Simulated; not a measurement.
# Simulated STM of Pd(111)-(√3×√3)R30°-P, fcc site, part 3 of 4

Aim: Tersoff-Hamann images and vacuum spectra of Pd(111)-(√3×√3)R30°-P, fcc site.

Plane-wave DFT, PBE-D3(BJ), built-in PAW (the session's first sound run).

So far, work function, upper face (eV): step 2 (relaxation) 5.00; step 3 (band densities for the images) 5.01.

## (4) Another functional: hamiltonian.xc = "r2scan"

This step: plane-wave DFT, r2SCAN, built-in PAW; Tersoff-Hamann images, but for the change named below.

The geometry is kept and the functional is r2SCAN; other changes against the main runs: but for the change named below files, cutoff 420 → 500 and no dispersion term, which doesn't act on the electrons.

The input, input.yaml:

```yaml
crystal:
  lattice:
    - [4.7642575497, 0.0, 0.0]
    - [2.3821287749, 4.1259680682, 0.0]
    - [0.0, 0.0, 25.6797505889]
  atoms:
    - { symbol: Pd, position: [1.7e-09, 0.0, 0.3310000995] }
    - { symbol: Pd, position: [0.3333333333, 0.3333333317, 0.3310000995] }
    - { symbol: Pd, position: [0.666666665, 0.6666666683, 0.3310000995] }
    - { symbol: Pd, position: [0.0, 0.6666666667, 0.4184578238] }
    - { symbol: Pd, position: [0.3333333333, 0.0, 0.4184578238] }
    - { symbol: Pd, position: [0.6666666667, 0.3333333333, 0.4184578238] }
    - { symbol: Pd, position: [0.0001650398, 0.3331682936, 0.5065553049] }
    - { symbol: Pd, position: [0.3333333333, 0.6668317064, 0.5065553049] }
    - { symbol: Pd, position: [0.6665016269, 0.0, 0.5065553049] }
    - { symbol: Pd, position: [-0.0053907679, 0.0, 0.5966835035] }
    - { symbol: Pd, position: [0.3333333333, 0.3387241012, 0.5966835035] }
    - { symbol: Pd, position: [0.6720574345, 0.6612758988, 0.5966835035] }
    - { symbol: P, position: [0.3333333333, 1.0, 0.6559827485] }
kpoints:
  mp_grid: { grid: [18, 18, 1] }
hamiltonian:
  xc: r2scan
scf:
  occupations: { method: fermi_dirac, width: 0.05 }
  convergence: { dr2_threshold: 1.0e-09 }
  n_extra_bands: 26
efield:
  axis: 3
  dipole_correction: true
  ramp_position: 0.97
  ramp_width: 0.06
output:
  band_densities: [{ e_range: [-1.0, 0] }, { e_range: [0, 1.0] }]
  write_potential: true
  write_density: true
  volumetric_format: npy
```

Launch:

```
> dft run input.yaml --threads 4 --pin off --max-ram 12288MiB --backend cpu --events-out ev --progress --plain --runs-dir out
```

Numbers of over 12 decimals in the logs are rounded to 6 here.

Output:

```text
[...]
Crystal: 13 atoms, lattice volume = 504.791 Å³
Basis set: ecut = 500 eV, 12819 PW (Γ), exchange–correlation on 144×144×768 points (64 copies of the dense FFT grid, shifted against one another)
Bands: 137, of which v1, the nominal top of the filled ones, is band 111 counted from 1 (110 counted from 0)
Symmetry: 6 space group operations
[...]
k-points: 37 of 324 (time reversal used)
[...]
SCF iter   1: F=—  HF=-84586.058920 eV  |F-HF|=—  |Δ(HF+E_count)|=         —  Δρ=1.39e-2  dr2=2.13e0  dr2_τ=1.59e-1  ethr=1.77e-3  p=0.032 e·Å  D=1.15e-2 V/Å  ΔV_dip=-0.30 eV  dr2_dipole=1.83e-1  V_vac-E_F(+/−)=5.04/5.34 eV  ⟨swp⟩=8.2  Hψ=23920  notcnv=0  defer=400
[...]
SCF iter  17: F=-84586.117224 eV  HF=-84586.117224 eV  |F-HF|=3.93e-10  |Δ(HF+E_count)|=  4.66e-10  Δρ=1.29e-7  dr2=2.81e-10  dr2_τ=5.78e-12  ethr=1.00e-12  p=0.010 e·Å  D=3.76e-3 V/Å  ΔV_dip=-0.10 eV  dr2_dipole=9.86e-12  V_vac-E_F(+/−)=5.15/5.24 eV  ⟨swp⟩=5.1  Hψ=13393  notcnv=0
SCF 1 converged in 17 iterations: F = -84586.117224 eV  dr2 = 2.81e-10
[...]
SCF converged after 17 iterations
an eigenvalue changed by more than its tolerance at an iteration that met the thresholds in force, so the SCF went on 2 times, its first undamped step at iteration 16: the last check found none over its tolerance
Free energy (F): -84586.117224 eV
[...]
Internal energy: -84585.955908 eV  (E = F + TS)
E sigma→0 (E₀):  -84586.036566 eV
Entropy (-TS):   -0.161317 eV (-12.409 meV/atom)
Fermi energy:    3.969796 eV
Dipole field:    D = 0.003760 V/Å  (p = 0.010488 e·Å, saw-weighted, corrected)
Work function:   Φ+ = 5.1474 eV   Φ− = 5.2439 eV
[...]
--- Band table (eV; the first three rows and the last of 37) ---
  k-point 0: bands = [... 107 lower, 3.6084, 3.7398, 3.7452, 3.8007, 3.8007, 4.5289, 5.1795, 5.1795, ... 22 higher]
  k-point 1: bands = [... 107 lower, 3.6230, 3.7355, 3.7788, 3.7930, 3.8070, 4.5582, 5.1709, 5.1840, ... 22 higher]
  k-point 2: bands = [... 107 lower, 3.6400, 3.6885, 3.8047, 3.8464, 3.9084, 4.6007, 5.1937, 5.2285, ... 22 higher]
  k-point 36: bands = [... 107 lower, 3.5493, 3.5569, 3.6028, 3.6028, 3.6254, 3.8802, 3.8802, 3.8927, ... 22 higher]
--- Band densities, each state counted as filled ---
  window                                       electrons  max residual (eV)  cut levels
  e_range: [-1, 0]                             22.932099             3.1e-6           0
  e_range: [0, 1]                               7.086420             1.1e-4           0
```

Elapsed: 3.5 min, on 4 threads of Intel Xeon Platinum 8259CL at 2.50GHz (Skylake/Cascade Lake), shared host; peak memory 4.9 GiB; 14 min of CPU time.

Numbers from this step:

```
energy at zero smearing        : -84586.0366 eV
work function, upper face      : 5.147 eV
work function, lower face      : 5.244 eV
dipole along the normal        : 0.01049 e·Å
decay constant at -1 V         : 1.363 Å⁻¹
decay constant at +1 V         : 1.235 Å⁻¹
step between the vacuum levels : -0.09655 eV
```

Tip height over the top atom over a1 and a2. Constant current at the density 1.081e-05 e/Å^3, sample bias -1 V.

Values in Å, 12 rows by 16 columns, each cell a mean:
```
3.39 3.51 3.62 3.70 3.76 3.80 3.81 3.79 3.75 3.68 3.59 3.48 3.36 3.26 3.22 3.27
3.29 3.40 3.52 3.61 3.69 3.74 3.77 3.77 3.74 3.68 3.61 3.51 3.39 3.28 3.20 3.20
3.16 3.25 3.36 3.46 3.55 3.62 3.66 3.68 3.67 3.64 3.58 3.50 3.40 3.29 3.19 3.14
3.11 3.15 3.23 3.32 3.41 3.48 3.54 3.57 3.58 3.56 3.52 3.45 3.37 3.28 3.19 3.13
3.14 3.14 3.16 3.20 3.25 3.31 3.36 3.40 3.42 3.42 3.40 3.36 3.31 3.25 3.20 3.16
3.22 3.23 3.23 3.23 3.23 3.23 3.25 3.27 3.28 3.29 3.28 3.27 3.25 3.23 3.22 3.22
3.36 3.38 3.39 3.38 3.35 3.31 3.26 3.22 3.18 3.16 3.16 3.16 3.18 3.22 3.26 3.31
3.45 3.50 3.52 3.52 3.49 3.45 3.38 3.31 3.22 3.15 3.12 3.12 3.16 3.22 3.30 3.38
3.53 3.60 3.64 3.66 3.65 3.62 3.56 3.48 3.37 3.27 3.18 3.13 3.15 3.23 3.33 3.43
3.56 3.64 3.70 3.73 3.74 3.72 3.68 3.61 3.51 3.40 3.29 3.20 3.18 3.23 3.33 3.45
3.54 3.64 3.72 3.77 3.80 3.80 3.78 3.73 3.64 3.54 3.43 3.31 3.23 3.23 3.30 3.42
3.50 3.61 3.70 3.76 3.80 3.82 3.81 3.78 3.71 3.63 3.52 3.40 3.29 3.23 3.26 3.36
```
Columns: a1 from 0 to 0.944; rows upwards: a2 from 0 to 0.944.

Tip height over the top atom over a1 and a2. Constant current at the density 2.036e-05 e/Å^3, sample bias +1 V.

Ten even steps from '0' (3.25 Å) to '9' (3.75 Å):
```
356789999876532112
245788999887542111
134577888877543111
013456778776543100
001345667766543100
000123455555432100
000112334444332110
000111222333222111
111111111111111111
233322211100011122
344443321100001123
455555432100000123
566776654310000134
567787765431000134
577888877543111134
578899988754211124
567899998765321123
467899999876432123
```
Columns: a1 from 0 to 0.944; rows upwards: a2 from 0 to 0.944.

The work function comes to 5.15 eV, +0.14 eV from the first level.

## (5) Another functional: hamiltonian.xc = "rpbe"

This step: plane-wave DFT, RPBE, built-in PAW; Tersoff-Hamann images, but for the change named below.

The geometry is kept and the functional is RPBE; other changes against the main runs: but for the change named below files and no dispersion term, which doesn't act on the electrons.

Changes to input.yaml since step 4:

```diff
@@ -22,3 +22,3 @@
 hamiltonian:
-  xc: r2scan
+  xc: rpbe
 scf:
```

Output:

```text
[...]
Crystal: 13 atoms, lattice volume = 504.791 Å³
Basis set: ecut = 420 eV, 9811 PW (Γ)
Bands: 137, of which v1, the nominal top of the filled ones, is band 111 counted from 1 (110 counted from 0)
Symmetry: 6 space group operations
[...]
k-points: 37 of 324 (time reversal used)
[...]
SCF iter   1: F=—  HF=-84524.522013 eV  |F-HF|=—  |Δ(HF+E_count)|=         —  Δρ=1.05e-2  dr2=4.42e0  ethr=1.77e-3  p=0.032 e·Å  D=1.15e-2 V/Å  ΔV_dip=-0.30 eV  dr2_dipole=8.27e-1  V_vac-E_F(+/−)=4.65/4.95 eV  ⟨swp⟩=8.4  Hψ=23717  notcnv=0  defer=330
[...]
SCF iter  16: F=-84524.378316 eV  HF=-84524.378316 eV  |F-HF|=0.00e0  |Δ(HF+E_count)|=   1.11e-9  Δρ=1.33e-7  dr2=4.02e-10  ethr=1.00e-12  p=0.013 e·Å  D=4.70e-3 V/Å  ΔV_dip=-0.12 eV  dr2_dipole=4.54e-11  V_vac-E_F(+/−)=4.93/5.05 eV  ⟨swp⟩=17.0  Hψ=20210  notcnv=0
SCF 1 converged in 16 iterations: F = -84524.378316 eV  dr2 = 4.02e-10
[...]
SCF converged after 16 iterations
Free energy (F): -84524.378316 eV
[...]
Internal energy: -84524.201811 eV  (E = F + TS)
E sigma→0 (E₀):  -84524.290064 eV
Entropy (-TS):   -0.176505 eV (-13.577 meV/atom)
Fermi energy:    4.218053 eV
Dipole field:    D = 0.004692 V/Å  (p = 0.013089 e·Å, saw-weighted, corrected)
Work function:   Φ+ = 4.9273 eV   Φ− = 5.0478 eV
[...]
--- Band table (eV; the first three rows and the last of 37) ---
  k-point 0: bands = [... 107 lower, 3.8716, 3.9875, 3.9943, 4.0806, 4.0806, 4.6588, 5.3534, 5.3534, ... 22 higher]
  k-point 1: bands = [... 107 lower, 3.8878, 4.0056, 4.0282, 4.0432, 4.0834, 4.6981, 5.3323, 5.3580, ... 22 higher]
  k-point 2: bands = [... 107 lower, 3.9009, 3.9509, 4.0817, 4.0935, 4.1540, 4.7597, 5.3680, 5.3837, ... 22 higher]
  k-point 36: bands = [... 107 lower, 3.7972, 3.8262, 3.8320, 3.8416, 3.8416, 4.1473, 4.1473, 4.1622, ... 22 higher]
--- Band densities, each state counted as filled ---
  window                                       electrons  max residual (eV)  cut levels
  e_range: [-1, 0]                             24.117284             4.4e-6           0
  e_range: [0, 1]                               7.123457             3.5e-4           0
```

Elapsed: 96 s, on 4 threads; peak memory 3.4 GiB.

This step gave:

```
energy at zero smearing        : -84524.2901 eV
work function, upper face      : 4.927 eV
work function, lower face      : 5.048 eV
dipole along the normal        : 0.01309 e·Å
decay constant at -1 V         : 1.314 Å⁻¹
decay constant at +1 V         : 1.188 Å⁻¹
step between the vacuum levels : -0.1205 eV
```

Tip height over the top atom over a1 and a2. Constant current at the density 1.543e-05 e/Å^3, sample bias -1 V.

Values in Å, 16 rows by 16 columns:
```
3.40 3.52 3.63 3.72 3.78 3.81 3.82 3.81 3.76 3.69 3.60 3.48 3.35 3.25 3.21 3.28
3.31 3.43 3.55 3.65 3.72 3.77 3.79 3.79 3.76 3.70 3.62 3.51 3.39 3.27 3.19 3.21
3.21 3.32 3.45 3.56 3.64 3.70 3.74 3.75 3.73 3.68 3.62 3.52 3.41 3.28 3.19 3.15
3.13 3.21 3.33 3.44 3.53 3.61 3.65 3.67 3.67 3.64 3.58 3.50 3.40 3.29 3.18 3.12
3.09 3.13 3.21 3.31 3.41 3.49 3.55 3.58 3.59 3.57 3.53 3.46 3.38 3.28 3.18 3.11
3.10 3.11 3.15 3.21 3.29 3.36 3.42 3.46 3.48 3.48 3.45 3.40 3.34 3.26 3.19 3.13
3.16 3.15 3.16 3.18 3.21 3.25 3.30 3.34 3.36 3.37 3.35 3.33 3.28 3.24 3.20 3.17
3.24 3.25 3.25 3.24 3.23 3.22 3.22 3.23 3.24 3.25 3.25 3.24 3.23 3.22 3.22 3.23
3.34 3.36 3.37 3.35 3.33 3.28 3.24 3.20 3.17 3.16 3.15 3.16 3.18 3.21 3.25 3.30
3.42 3.46 3.48 3.48 3.45 3.40 3.34 3.26 3.19 3.13 3.10 3.11 3.15 3.21 3.29 3.36
3.49 3.55 3.58 3.59 3.57 3.53 3.46 3.38 3.28 3.18 3.11 3.09 3.13 3.21 3.31 3.41
3.53 3.61 3.65 3.67 3.67 3.64 3.58 3.50 3.40 3.29 3.18 3.12 3.13 3.21 3.33 3.44
3.56 3.64 3.70 3.74 3.75 3.73 3.68 3.62 3.52 3.41 3.28 3.19 3.15 3.21 3.32 3.45
3.55 3.65 3.72 3.77 3.79 3.79 3.76 3.70 3.62 3.51 3.39 3.27 3.19 3.21 3.31 3.43
3.52 3.63 3.72 3.78 3.81 3.82 3.81 3.76 3.69 3.60 3.48 3.35 3.25 3.21 3.28 3.40
3.47 3.59 3.69 3.76 3.81 3.83 3.83 3.80 3.74 3.66 3.55 3.43 3.30 3.23 3.24 3.34
```
Columns: a1 from 0 to 0.938; rows upwards: a2 from 0 to 0.938.

Tip height over the top atom over a1 and a2. Constant current at the density 2.941e-05 e/Å^3, sample bias +1 V.

Ten even steps from '0' (3.24 Å) to '9' (3.75 Å):
```
3578999987643212
2457899988653211
1245788887653210
0124567777653210
0012455666543210
0001234454433210
0001122333322211
1111111111111111
3333222110001122
4454433210000123
5566654321000124
5677776532100124
5788887653210124
5789998865321124
5789999876432123
4678999987542123
```
Columns: a1 from 0 to 0.938; rows upwards: a2 from 0 to 0.938.

The work function comes to 4.93 eV, -0.08 eV from the first level.

## (6) Varying the input

This step: plane-wave DFT, PBE-D3(BJ), built-in PAW; Tersoff-Hamann images.

A run with a changed input: it repeats the earlier run that gave the images with kpoints.mp_grid.grid from [18, 18, 1] to [4, 4, 1]; its output block differs too.

Changes to input.yaml since step 5:

```diff
@@ -20,5 +20,6 @@
 kpoints:
-  mp_grid: { grid: [18, 18, 1] }
+  mp_grid: { grid: [4, 4, 1] }
 hamiltonian:
-  xc: rpbe
+  xc: pbe
+  dispersion: d3bj
 scf:
```

Output:

```text
[...]
Crystal: 13 atoms, lattice volume = 504.791 Å³
Basis set: ecut = 420 eV, 9811 PW (Γ)
Bands: 137, of which v1, the nominal top of the filled ones, is band 111 counted from 1 (110 counted from 0)
Symmetry: 6 space group operations
[...]
k-points: 4 of 16 (time reversal used)
[...]
SCF iter   1: F=—  HF=-84434.884164 eV  |F-HF|=—  |Δ(HF+E_count)|=         —  Δρ=1.04e-2  dr2=4.29e0  ethr=1.77e-3  p=0.032 e·Å  D=1.15e-2 V/Å  ΔV_dip=-0.30 eV  dr2_dipole=5.62e-1  V_vac-E_F(+/−)=4.69/4.99 eV  ⟨swp⟩=8.2  Hψ=2514  notcnv=0  defer=35
[...]
SCF iter  15: F=-84434.748414 eV  HF=-84434.748414 eV  |F-HF|=2.18e-10  |Δ(HF+E_count)|=  2.91e-11  Δρ=1.57e-7  dr2=2.99e-10  ethr=1.00e-12  p=0.025 e·Å  D=9.05e-3 V/Å  ΔV_dip=-0.23 eV  dr2_dipole=1.28e-11  V_vac-E_F(+/−)=4.98/5.22 eV  ⟨swp⟩=15.5  Hψ=2471  notcnv=0
SCF 1 converged in 15 iterations: F = -84434.748414 eV  dr2 = 2.99e-10
[...]
SCF converged after 15 iterations
Free energy (F): -84434.748414 eV
[...]
Internal energy: -84434.575483 eV  (E = F + TS)
E sigma→0 (E₀):  -84434.661949 eV
Entropy (-TS):   -0.172931 eV (-13.302 meV/atom)
Fermi energy:    4.115498 eV
Dipole field:    D = 0.009042 V/Å  (p = 0.025224 e·Å, saw-weighted, corrected)
Work function:   Φ+ = 4.9846 eV   Φ− = 5.2168 eV
[...]
--- Band table (eV) ---
  k-point 0: bands = [... 107 lower, 3.7761, 3.8846, 3.8912, 3.9835, 3.9835, 4.5275, 5.2300, 5.2300, ... 22 higher]
  k-point 1: bands = [... 107 lower, 3.8815, 3.9480, 4.0323, 4.1468, 4.2417, 4.7476, 5.2215, 5.5381, ... 22 higher]
  k-point 2: bands = [... 107 lower, 3.8873, 3.9306, 3.9633, 4.1454, 4.2573, 4.4809, 4.5120, 4.6506, ... 22 higher]
  k-point 3: bands = [... 107 lower, 3.8206, 4.0136, 4.0610, 4.0730, 4.1543, 4.3457, 4.4971, 4.9686, ... 22 higher]
--- Band densities, each state counted as filled ---
  window                                       electrons  max residual (eV)  cut levels
  e_range: [-1, 0]                             22.625000             3.4e-6           0
  e_range: [0, 1]                               8.000000             7.3e-5           0
```

Run time: 12 s. Hardware: 4 threads; peak memory 1.3 GiB.

```
                                    quantity  this run  earlier run  difference
              work function, upper face (eV)     4.985        5.011      -0.026
              work function, lower face (eV)     5.217        5.238      -0.022
               dipole along the normal (e·Å)   0.02522      0.02475      4.8e-4
                decay constant at -1 V (Å⁻¹)     1.342        1.328       0.014
corrugation at -1 V, setpoint from 3.5 Å (Å)    0.8324       0.7459       0.086
                decay constant at +1 V (Å⁻¹)     1.197        1.203     -0.0062
corrugation at +1 V, setpoint from 3.5 Å (Å)    0.4709       0.5198      -0.049
```

What moves beyond 0.01 in its unit (for the dipole 0.5 % and 5e-5 e·Å, for corrugations under 0.1 Å a tenth of their size): corrugation at -1 V, setpoint from 3.5 Å (+0.0865 Å), corrugation at +1 V, setpoint from 3.5 Å (-0.0489 Å), dipole along the normal (+0.000477 e·Å), work function, upper face (-0.0261 eV) and work function, lower face (-0.0217 eV), among others.

The change shows in the results, which are not taken further.

(Part 3 of 4 ends here.)

[Logs are printed without paths, hosts, clocks, repeated set-up lines and the standing remarks that a program may print on its own settings, such as how far it seeks lower states.]

[Hosts, paths, dates, database ids (printed as entryN), source tags and the programs' standing remarks are cut or masked in the printed files.]
